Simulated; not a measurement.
# What LiGeBr3 (model cell, started as cubic perovskite with Ge in the octahedra) distorts into, part 2 of 2

Wanted: the energy along a soft mode of LiGeBr3 (model cell, started as cubic perovskite with Ge in the octahedra) and the structure at the end.

DFT LDA, scalar-relativistic, plane waves, PAW; PAW set soft_1.

So far. Step 5 (Energy along the mode, all amplitudes (two of the runs …): The lowest of the steps tried is the last one, at 0.6 Å, 27.1 meV/atom below the parent; the bottom of the well need not coincide with a step. Step 7 (The new phase in its own primitive cell): The largest force component left is 0.63 meV/Å and the pressure is -0.003 GPa, within the tolerances set. The cell now holds 31.61 Å³/atom. The relaxed cell has a = 7.463, c = 19.661 Å (conventional setting).

The structure was built from a prototype and need not be the compound's stable phase.

In doubt: the program warns that the response may not be converged on this k-mesh (step 8), which bears on the force constants and all frequencies.

### 8. Modes of the new phase, k-mesh 6×6×6, occupations fixed

A relaxed structure may still be a saddle point, so its zone-centre modes are computed. The response to a homogeneous field gives the Born charges and the dielectric tensor.

Input file input.yaml:

```yaml
crystal:
  lattice:
    - [3.7313209333, 2.1542791453, 6.5535376896]
    - [-3.7313209333, 2.1542791453, 6.5535376896]
    - [0.0, -4.3085582905, 6.5535376896]
  atoms:
    - { symbol: Li, position: [0.156819909, 0.156819909, 0.156819909] }
    - { symbol: Li, position: [0.843180091, 0.843180091, 0.843180091] }
    - { symbol: Ge, position: [0.5, 0.5, 0.5] }
    - { symbol: Ge, position: [0.0, 0.0, 0.0] }
    - { symbol: Br, position: [0.7497295178, 0.2383506492, 0.7497295178] }
    - { symbol: Br, position: [0.2502704822, 0.7616493508, 0.2502704822] }
    - { symbol: Br, position: [0.7497295178, 0.7497295178, 0.2383506492] }
    - { symbol: Br, position: [0.2502704822, 0.2502704822, 0.7616493508] }
    - { symbol: Br, position: [0.2383506492, 0.7497295178, 0.7497295178] }
    - { symbol: Br, position: [0.7616493508, 0.2502704822, 0.2502704822] }
kpoints:
  mp_grid: { grid: [6, 6, 6] }
hamiltonian:
  xc: lda
  pseudopotentials: { kind: paw, paw: { folder: soft_1 }, xc_functional: pbe }
scf:
  occupations: { method: fixed }
output:
  eigenvalues: true
phonons:
  method: dfpt
  dielectric: true
  rigid_motions: translations
```

The run is started by

```console
> dft run input.yaml --threads 8 --pin off --max-ram 16384MiB --backend cpu --events-out ev --progress --plain --runs-dir out
```

The job ended after 6.7 min (8 threads of Arm Neoverse V2, shared host; peak memory 6.6 GiB; 51 min of CPU time).

This step gave:

- gap on the k-mesh: 0.3317 eV
- sum-rule residual before enforcement: 3.59e-5 eV/Å²
- miss of the charge sum rule: 0.02999 e
- estimated error of the dielectric tensor: 0.08185
- estimated error of the Born charges: 0.07611 e
- point group: -3m
- highest optical mode at the zone centre (no LO-TO term): 298.7 cm⁻¹
- lowest optical zone-centre mode: -37.3 cm⁻¹
- mean high-frequency dielectric constant: 8.580
- largest Born charge (third of the trace): 5.580 e
- top of the zone-centre spectrum with the field: 303.1 cm⁻¹

Patterns of degenerate modes are one choice out of their space. Modes at Γ, with each element's share of the kinetic energy (negative means imaginary):

```
mode  frequency (cm⁻¹)  symmetry  Li %  Ge %  Br %
   1             -37.3        Eu     0    67    33
   2             -37.3        Eu     0    67    33
   3             -32.8       A2g     0     0   100
   4             -27.8        Eg     5     0    95
   5             -27.8        Eg     5     0    95
   6             -27.1       A2u     0    67    33
   7               0.0  acoustic     2    23    75
   8               0.0  acoustic     2    23    75
   9               0.0  acoustic     2    23    75
  10              22.8       A1u     0     0   100
  11              39.8        Eu     8     7    86
  12              39.8        Eu     8     7    86
  13              68.2        Eu     0     4    95
  14              68.2        Eu     0     4    95
  15              75.8        Eg     1     0    99
  16              75.8        Eg     1     0    99
  17              80.2       A1g     5     0    95
  18              91.8       A2u     5    19    77
  19             141.0        Eg     2     0    98
  20             141.0        Eg     2     0    98
  21             143.5        Eu     6    91     3
  22             143.5        Eu     6    91     3
  23             157.8       A2u     6    82    12
  24             170.8       A1g     1     0    99
  25             248.9        Eu    84     8     8
  26             248.9        Eu    84     8     8
  27             256.3        Eg    92     0     8
  28             256.3        Eg    92     0     8
  29             278.9       A1g    94     0     6
  30             298.7       A2u    87    10     3
```

Displacements in mode 1 (-37.3 cm⁻¹), the largest set to 1:
```
Li1  0.05 -0.09  0.00
Li2  0.05 -0.09  0.00
Ge3 -0.54  0.98  0.00
Ge4 -0.55  1.00  0.00
Br5  0.18 -0.30  0.33
Br6  0.18 -0.30  0.33
Br7  0.16 -0.31 -0.34
Br8  0.16 -0.31 -0.34
Br9  0.16 -0.28  0.01
Br10 0.16 -0.28  0.01
```

Displacements in mode 28 (256.3 cm⁻¹), the largest set to 1:
```
Li1  0.00  1.00  0.00
Li2  0.00 -1.00  0.00
Ge3  0.00  0.00  0.00
Ge4  0.00  0.00  0.00
Br5 -0.02  0.02  0.01
Br6  0.02 -0.02 -0.01
Br7  0.00  0.06 -0.03
Br8  0.00 -0.06  0.03
Br9  0.02  0.02  0.01
Br10-0.02 -0.02 -0.01
```

Optical modes at the zone centre, without and with the macroscopic field of the longitudinal modes; each column is sorted by frequency, so a row need not hold one and the same mode. Modes with and without the field, by row:

```
rank among optical modes  no field (cm⁻¹)  q along (1, 0, 0) (cm⁻¹)  q along (0, 0, 1) (cm⁻¹)
                       1            -37.3                     -37.3                     -37.3
                       2            -37.3                     -32.8                     -37.3
                       3            -32.8                     -27.8                     -32.8
                       4            -27.8                     -27.8                     -27.8
                       5            -27.8                     -27.1                     -27.8
                       6            -27.1                      22.8                      22.8
                       7             22.8                      39.8                      39.8
                       8             39.8                      39.8                      39.8
                       9             39.8                      63.3                      68.2
                      10             68.2                      68.2                      68.2
                      11             68.2                      75.8                      75.8
                      12             75.8                      75.8                      75.8
                      13             75.8                      80.2                      80.2
                      14             80.2                      91.8                        89
                      15             91.8                     128.5                       141
                      16              141                       141                       141
                      17              141                       141                     143.5
                      18            143.5                     143.5                     143.5
                      19            143.5                     157.8                     157.4
                      20            157.8                     164.2                     170.8
                      21            170.8                     170.8                     178.4
                      22            248.9                     248.9                     248.9
                      23            248.9                     256.3                     248.9
                      24            256.3                     256.3                     256.3
                      25            256.3                     273.5                     256.3
                      26            278.9                     278.9                     278.9
                      27            298.7                     298.7                     303.1
```

Born charge (rows field, columns displacement) (e), principal values of the symmetric part by kind of site:

```
atom  atoms with these values    low  middle   high   mean
 Li1                        2   0.81    1.14   1.14   1.03
 Ge3                        1   5.20    5.77   5.77   5.58
 Ge4                        1   4.84    4.84   6.99   5.55
 Br5                        6  -5.58   -0.56  -0.46  -2.20
```

In full for Li1:

```
1.14 0.00 0.00
0.00 1.14 0.00
0.00 0.00 0.81
```

High-frequency dielectric tensor:

```
8.21 0.00 0.00
0.00 8.21 0.00
0.00 0.00 9.33
```

Transverse modes; imaginary modes are left out. Infrared lines, with heights relative to the strongest:

```
position (cm⁻¹)  relative intensity
             23                 0.0
             40                 0.3
             68                  28
             76                 0.0
             80                 0.0
             92                  10
            141                 0.0
            144                  20
            158                 0.2
            171                 0.0
            249                 100
            256                 0.0
            279                 0.0
            299                  12
```

Before it was imposed, the acoustic sum rule was missed by 3.6e-5 eV/Å² and the charge sum rule by 0.030 e. Small misses are needed for a sound result but don't prove that mesh and cutoff are converged. The lowest optical mode is imaginary, 37.3i cm⁻¹, so the energy falls along it.

The log warns of the k mesh: “the force constants stand on the 6×6×6 k-mesh, whose period is 8.54 times the interband length at k = (0.0000, 0.0000, 0.0000), direct gap 0.332 eV, under 14: take them and everything formed from them as unconverged”.

### 9. Results

* unstable mode of the parent: q = (-0.5, -0.5, -0.5), 170i cm⁻¹
* depth at the lowest point sampled: 27.1 meV/atom
* largest atomic shift at that point: 0.6 Å
* space group reached (within 0.01 Å): R-3m
* energy gained over the parent (first relaxation, on the mesh of the frozen mode): 130 meV/atom
* volume per atom, phase reached: 31.6 Å³
* gap on the k-mesh, phase reached: 0.332 eV
* lowest optical zone-centre mode, phase reached: -37.3 cm⁻¹
* highest optical mode at the zone centre (no LO-TO term), phase reached: 299 cm⁻¹

In words: Along this mode the structure falls into R-3m, 130 meV/atom below the parent. At the parent's cell the well is 27.07 meV/atom deep on the steps tried, with its lowest point at a shift of 0.6 Å. That is the last step tried, so the steps alone don't bracket the bottom of the well. Relaxing atoms and cell changes the gain by +102.53 meV/atom against the lowest step (energies at zero smearing). Most of the total comes from this relaxation. The new phase still has an imaginary mode at the zone centre of its cell, so it is a saddle point on the way to a lower structure. Of the 6 patterns followed to their end from this parent, this one ends 54.8 meV/atom above the lowest, Imma. Each path keeps the symmetry of its pattern, so a lower phase may lie along a pattern not tried. With the field response the log warns that the k mesh is coarse for the force constants too, so the frequencies may not be converged. With no gap, or one that is small against the smearing, the frequencies hang on the k mesh and the smearing, most of all near Kohn anomalies. A semilocal functional can close a gap that the real compound would have, so the metallic treatment may be an artefact of the level. The PAW files were made for PBE and serve the other functionals too. The starting cell was built on a prototype and not taken from a measurement, so the phase need not exist.

[Logs are printed without paths, hosts, clocks, repeated set-up lines and the standing remarks that a program may print on its own settings, such as how far it seeks lower states.]

[Hosts, paths, dates, database ids (printed as entryN), source tags and the programs' standing remarks are cut or masked in the printed files.]
